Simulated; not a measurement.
# Decaying states in the gap of Bi2Te2ICl, part 2 of 3

Aim: relax a made-up compound, Bi2Te2ICl, and see how good a tunnel barrier it would be. It is built by putting I for Br, Te for O in the Bi2BrClO2 structure of space group P4mm, with the volume rescaled by atomic radii. The parent structure comes from the Materials Project.

PBE DFT, plane waves, PAW files (the session's first sound run).

So far, gap on path (eV): step 3 (the bulk crystal and its band edges) 0.635.

The structure was built from a prototype and need not be the compound's stable phase.

**4. Complex bands, plane (001)**

This step: PBE DFT, plane waves, PAW files; complex bands by layer matching along the plane's normal.

The same crystal is laid in a cell whose first two vectors span the (001) plane (indices of the standard conventional cell, whose axes can be ordered otherwise than in the bulk input). At fixed energy and wavevector in the plane the solver finds all kz, real and complex. A few wavevectors are listed, (0, 0), (0.3438, 0.3438) and (-0.5, -0.5) in units of the plane's reciprocal vectors; the slowest state needn't be among them.

File input.yaml:

```yaml
crystal:
  lattice:
    - [6.018142984, 0.0, 0.0]
    - [0.0, 6.018142984, 0.0]
    - [0.0, 0.0, 6.815102353]
  atoms:
    - { symbol: Bi, position: [0.5, 0.5, 0.8447594279] }
    - { symbol: Bi, position: [0.0, 0.0, 0.1338074969] }
    - { symbol: I, position: [0.0, 0.0, 0.5563336173] }
    - { symbol: Cl, position: [0.5, 0.5, 0.475476434] }
    - { symbol: Te, position: [0.0, 0.5, 0.994811512] }
    - { symbol: Te, position: [0.5, 0.0, 0.994811512] }
kpoints:
  mp_grid: { grid: [4, 4, 4] }
scf:
  occupations: { method: fixed }
hamiltonian:
  xc: pbe
output:
  eigenvalues: true
  transmission:
    leads: [[0, 0]]
    kpoints: [[0.0, 0.0], [0.3438, 0.3438], [-0.5, -0.5]]
    e_range: [-1.0, 1.64]
    de: 0.05
```

Run with:

```console
$ dft run input.yaml --threads 2 --pin off --max-ram 4096MiB --backend cpu --events-out ev --progress --plain --runs-dir out
```

It took 2 min on 2 threads of Intel Xeon 6975P-C (Granite Rapids), shared host; peak memory 1.3 GiB; 3 min of CPU time.

Numbers from this step:

| Quantity | Value |
| --- | --- |
| free energy | -47347.3294 eV |
| Fermi energy | 4.996 eV |
| gap on the k-mesh | 0.6976 eV |
| level to which the leads are filled | 0.3488 eV from the Fermi level |
| decay constant at the filling level, zone centre | 0.2097 Å⁻¹ |
| decay constant at the filling level, slowest listed point | 0.1052 Å⁻¹ |

K parallel (0, 0); values up to 1.5 1/Å, a degenerate pair printed once or twice; energies at which all values exceed this have no row. Table of Im kz of the slowest decaying states by energy, zero at the highest filled level on the SCF mesh:

```
energy (eV)  decay 1 (Å⁻¹)  decay 2 (Å⁻¹)  decay 3 (Å⁻¹)  decay 4 (Å⁻¹)
      -1.00          0.299          0.421          0.485          0.586
      -0.85          0.148          0.290          0.411          0.433
      -0.75          0.217          0.284          0.335          0.440
      -0.60         0.0572          0.275          0.277          0.451
      -0.50          0.142          0.208          0.269          0.304
      -0.35          0.208          0.259          0.333          0.357
      -0.20          0.250          0.252          0.351          0.421
      -0.10          0.243          0.275          0.359          0.448
       0.00          0.236          0.294          0.365          0.469
       0.05          0.233          0.302          0.367          0.476
       0.15          0.226          0.317          0.369          0.466
       0.30          0.214          0.335          0.370          0.451
       0.45          0.201          0.349          0.368          0.437
       0.55          0.192          0.356          0.365          0.427
       0.70          0.176          0.359          0.365          0.412
       0.80          0.164          0.354          0.369          0.401
       0.95          0.143          0.344          0.373          0.385
       1.10          0.117          0.331          0.367          0.375
       1.20         0.0954          0.322          0.355          0.375
       1.35         0.0412          0.305          0.335          0.374
       1.45          0.292          0.321          0.372          0.539
       1.60          0.269          0.297          0.368          0.538
```

K parallel (0.3438, 0.3438); values up to 1.5 1/Å, a degenerate pair printed once or twice; energies at which all values exceed this have no row. The Im kz of the slowest decaying states by energy, zero at the highest filled level on the SCF mesh:

```
energy (eV)  decay 1 (Å⁻¹)  decay 2 (Å⁻¹)  decay 3 (Å⁻¹)  decay 4 (Å⁻¹)
      -1.00          0.155          0.188          0.196          0.305
      -0.90          0.187          0.258          0.304          0.695
      -0.80          0.177          0.286          0.301          0.701
      -0.70          0.160          0.296          0.297          0.706
      -0.60          0.143          0.146          0.292          0.292
      -0.50          0.114          0.206          0.263          0.287
      -0.40          0.237          0.281          0.287          0.712
      -0.25          0.210          0.251          0.273          0.442
      -0.15         0.0707          0.263          0.267          0.291
      -0.05          0.104          0.262          0.296          0.324
       0.00          0.112          0.259          0.309          0.339
       0.05          0.117          0.257          0.320          0.354
       0.15          0.119          0.251          0.339          0.383
       0.25          0.115          0.244          0.354          0.414
       0.35          0.105          0.235          0.366          0.453
       0.45         0.0886          0.224          0.375          0.477
       0.55         0.0617          0.208          0.383          0.459
       0.65          0.188          0.388          0.452          0.513
       0.75          0.160          0.393          0.448          0.518
       0.85          0.120          0.395          0.445          0.520
       1.00          0.396          0.439          0.523          0.636
       1.10          0.394          0.433          0.523          0.622
       1.20          0.391          0.426          0.523          0.605
       1.30          0.385          0.415          0.521          0.586
       1.40          0.119          0.378          0.401          0.519
       1.50          0.210          0.368          0.377          0.517
       1.60          0.314          0.355          0.510          0.513
```

K parallel (0.3438, 0.3438). Re kz of states that move upwards against energy, zero at the highest filled level on the SCF mesh:

```
energy (eV)  channel 1 (Å⁻¹)  channel 2 (Å⁻¹)  channel 3 (Å⁻¹)
      -1.00           -0.328                -                -
      -0.95           -0.303                -                -
      -0.85           -0.248                -                -
      -0.80           -0.213                -                -
      -0.70          -0.0990                -                -
      -0.65                -                -                -
      -0.60                -                -                -
      -0.50                -                -                -
      -0.45                -                -                -
      -0.35            0.307                -                -
      -0.30            0.348                -                -
      -0.25            0.390                -                -
      -0.15                -                -                -
      -0.10                -                -                -
       0.00                -                -                -
       0.05                -                -                -
       0.10                -                -                -
       0.20                -                -                -
       0.25                -                -                -
       0.35                -                -                -
       0.40                -                -                -
       0.50                -                -                -
       0.55                -                -                -
       0.60                -                -                -
       0.70           -0.401                -                -
       0.75           -0.381                -                -
       0.85           -0.347                -                -
       0.90           -0.332                -                -
       0.95           -0.316                -                -
       1.05           -0.351           -0.279                -
       1.10           -0.326           -0.255                -
       1.20           -0.293           -0.196                -
       1.25           -0.279           -0.159                -
       1.30           -0.267           -0.111                -
       1.40           -0.244                -                -
       1.45           -0.233                -                -
       1.55           -0.212                -                -
       1.60           -0.201                -                -
```

K parallel (-0.5, -0.5); values up to 1.5 1/Å, a degenerate pair printed once or twice; energies at which all values exceed this have no row. The Im kz of the slowest decaying states by energy, zero at the highest filled level on the SCF mesh:

```
energy (eV)  decay 1 (Å⁻¹)  decay 2 (Å⁻¹)  decay 3 (Å⁻¹)  decay 4 (Å⁻¹)
     -1.000          0.513          0.997           1.05           1.07
     -0.800          0.536          0.928          0.980           1.04
     -0.600          0.123          0.547          0.825          0.887
     -0.400         0.0556          0.175          0.549          0.565
     -0.200          0.193          0.200          0.545          0.724
      0.000        0.00275          0.209          0.265          0.536
      0.200          0.186          0.205          0.322          0.521
      0.400          0.182          0.286          0.377          0.501
      0.600          0.120          0.423          0.440          0.475
      0.800          0.442          0.511          0.578          0.896
      1.000          0.403          0.505          0.569          0.872
      1.200          0.211          0.354          0.428          0.558
      1.400          0.292          0.311          0.319          0.544
      1.600          0.197          0.252          0.377          0.528
```

K parallel (-0.5, -0.5). Table of Re kz of states that move upwards by energy, zero at the highest filled level on the SCF mesh:

```
energy (eV)  channel 1 (Å⁻¹)  channel 2 (Å⁻¹)  channel 3 = channel 4 (Å⁻¹)
      -1.00           -0.447           -0.398                        0.252
      -0.95           -0.382           -0.381                        0.279
      -0.85           -0.355           -0.317                        0.337
      -0.80           -0.343           -0.291                        0.372
      -0.70           -0.318           -0.241                            -
      -0.65           -0.306           -0.215                            -
      -0.60           -0.294           -0.188                            -
      -0.50           -0.268           -0.124                            -
      -0.45           -0.255          -0.0775                            -
      -0.35           -0.226                -                            -
      -0.30           -0.210                -                            -
      -0.25           -0.192                -                            -
      -0.15           -0.150                -                            -
      -0.10           -0.124                -                            -
       0.00                -                -                            -
       0.05                -                -                            -
       0.10                -                -                            -
       0.20                -                -                            -
       0.25                -                -                            -
       0.35                -                -                            -
       0.40                -                -                            -
       0.50                -                -                            -
       0.55                -                -                            -
       0.60                -                -                            -
       0.70           -0.440           -0.440                            -
       0.75           -0.361           -0.361                            -
       0.85           -0.273           -0.273                            -
       0.90           -0.231           -0.231                            -
       0.95           -0.186           -0.186                            -
       1.05          -0.0195          -0.0195                            -
       1.10                -                -                            -
       1.20                -                -                            -
       1.25                -                -                            -
       1.30                -                -                            -
       1.40                -                -                            -
       1.45                -                -                            -
       1.55                -                -                            -
       1.60                -                -                            -
```

At the listed wavevectors the last open channel is at -0.05 eV and the next at +0.65 eV on the grid. At +0.35 eV, the grid energy nearest the filling level (the middle of the gap on the SCF mesh), the slowest state at the listed wavevectors decays with κ = 0.105 Å⁻¹, its amplitude falling by e over 9.5 Å. Through 1 nm of this crystal that state's transmission falls by exp(−2 × 0.105 Å⁻¹ × 10 Å) = 0.12.

**5. Decaying states in the gap, plane (100)**

The same for the (100) plane, at (0, 0) and (0.3438, -0.5), to see how the decay depends on direction.

File input.yaml:

```yaml
crystal:
  lattice:
    - [6.018142984, 0.0, 0.0]
    - [0.0, 6.815102353, 0.0]
    - [0.0, 0.0, 6.018142984]
  atoms:
    - { symbol: Bi, position: [0.5, 0.8447594279, 0.5] }
    - { symbol: Bi, position: [0.0, 0.1338074969, 0.0] }
    - { symbol: I, position: [0.0, 0.5563336173, 0.0] }
    - { symbol: Cl, position: [0.5, 0.475476434, 0.5] }
    - { symbol: Te, position: [0.5, 0.994811512, 0.0] }
    - { symbol: Te, position: [0.0, 0.994811512, 0.5] }
kpoints:
  mp_grid: { grid: [4, 4, 4] }
scf:
  occupations: { method: fixed }
hamiltonian:
  xc: pbe
output:
  eigenvalues: true
  transmission:
    leads: [[0, 0]]
    kpoints: [[0.0, 0.0], [0.3438, -0.5]]
    e_range: [-1.0, 1.64]
    de: 0.07
```

Wall time 98 s (2 threads); peak memory 1.3 GiB.

This step gave:

```
decay constant at the filling level, zone centre          : 0.1157 Å⁻¹
decay constant at the filling level, slowest listed point : 0.0921 Å⁻¹
```

K parallel (0, 0); values up to 1.5 1/Å, a degenerate pair printed once or twice; energies at which all values exceed this have no row. Table of Im kz of the slowest decaying states by energy, zero at the highest filled level on the SCF mesh:

```
energy (eV)  decay 1 (Å⁻¹)  decay 2 (Å⁻¹)  decay 3 (Å⁻¹)  decay 4 (Å⁻¹)
      -1.00          0.191          0.296          0.379          0.788
      -0.93          0.195          0.287          0.388          0.789
      -0.79          0.137          0.197          0.255          0.290
      -0.72          0.157          0.204          0.215          0.336
      -0.58          0.145          0.167          0.306          0.379
      -0.51          0.199          0.389          0.419          0.500
      -0.37          0.264          0.403          0.546          0.549
      -0.30          0.283          0.408          0.568          0.607
      -0.16          0.312          0.416          0.611          0.741
      -0.09          0.323          0.419          0.635          0.719
      -0.02         0.0480          0.333          0.422          0.678
       0.05         0.0723          0.342          0.425          0.678
       0.12         0.0881          0.350          0.428          0.677
       0.26          0.109          0.363          0.432          0.674
       0.33          0.116          0.368          0.434          0.672
       0.47          0.126          0.377          0.438          0.666
       0.54          0.130          0.381          0.440          0.663
       0.68          0.134          0.387          0.444          0.654
       0.75          0.135          0.389          0.447          0.648
       0.89          0.135          0.393          0.454          0.628
       0.96          0.134          0.395          0.459          0.589
       1.10          0.130          0.397          0.497          0.575
       1.17          0.126          0.398          0.486          0.559
       1.31          0.115          0.400          0.463          0.529
       1.38          0.106          0.401          0.451          0.515
       1.52         0.0805          0.403          0.426          0.486
       1.59         0.0578          0.404          0.412          0.472
```

K parallel (0.3438, -0.5); values up to 1.5 1/Å, a degenerate pair printed once or twice; energies at which all values exceed this have no row. Table of Im kz of the slowest decaying states by energy, zero at the highest filled level on the SCF mesh:

```
energy (eV)  decay 1 (Å⁻¹)  decay 2 (Å⁻¹)  decay 3 (Å⁻¹)  decay 4 (Å⁻¹)
      -1.00          0.123          0.385          0.552          0.802
      -0.86         0.0182          0.424          0.506          0.783
      -0.72          0.442          0.461          0.763          0.865
      -0.58        0.00994          0.104          0.344          0.502
      -0.51        0.00887          0.158          0.277          0.524
      -0.37          0.134          0.181          0.564          0.711
      -0.23         0.0669          0.245          0.598          0.689
      -0.09         0.0827          0.114          0.280          0.625
      -0.02         0.0910          0.130          0.294          0.637
       0.05         0.0958          0.140          0.307          0.643
       0.19         0.0982          0.149          0.330          0.618
       0.26         0.0963          0.150          0.340          0.605
       0.40         0.0855          0.146          0.359          0.578
       0.54         0.0598          0.134          0.377          0.547
       0.68          0.116          0.396          0.511          0.717
       0.82         0.0859          0.433          0.453          0.729
       0.96          0.430          0.741          0.799          0.818
       1.10          0.414          0.753          0.775          0.813
       1.17        0.00217         0.0643          0.404          0.759
       1.31         0.0118          0.150          0.382          0.737
       1.45         0.0268          0.198          0.353          0.712
       1.59          0.172          0.234          0.365          0.690
```

K parallel (0.3438, -0.5). The Re kz of states that move upwards by energy, zero at the highest filled level on the SCF mesh:

```
energy (eV)  channel 1 (Å⁻¹)  channel 2 (Å⁻¹)  channel 3 (Å⁻¹)  channel 4 (Å⁻¹)
      -1.00           -0.314            0.367            0.493                -
      -0.86           -0.226           0.0403            0.417                -
      -0.72           -0.502           -0.133            0.152            0.463
      -0.58            0.223                -                -                -
      -0.51           -0.456            0.255                -                -
      -0.37           -0.473           -0.394            0.331                -
      -0.23           -0.396            0.266                -                -
      -0.09                -                -                -                -
      -0.02                -                -                -                -
       0.05                -                -                -                -
       0.19                -                -                -                -
       0.26                -                -                -                -
       0.40                -                -                -                -
       0.54                -                -                -                -
       0.68           -0.306            0.403                -                -
       0.82           -0.236            0.445                -                -
       0.96           -0.350           -0.168            0.362            0.476
       1.10           -0.255          -0.0769            0.448            0.503
       1.17           -0.225            0.471                -                -
       1.31           -0.518           -0.166                -                -
       1.45           -0.487          -0.0752                -                -
       1.59           -0.502           -0.464                -                -
```

At the listed wavevectors the last open channel is at -0.09 eV and the next at +0.68 eV on the grid. At +0.33 eV, the grid energy nearest the filling level (the middle of the gap on the SCF mesh), the slowest state at the listed wavevectors decays with κ = 0.0921 Å⁻¹, its amplitude falling by e over 11 Å; the first such run, plane (001), gave 0.105 Å⁻¹.

(Continued in part 3 of 3.)

[Logs are printed without paths, hosts, clocks, repeated set-up lines and the standing remarks that a program may print on its own settings, such as how far it seeks lower states.]

[Hosts, paths, dates, database ids (printed as entryN), source tags and the programs' standing remarks are cut or masked in the printed files.]
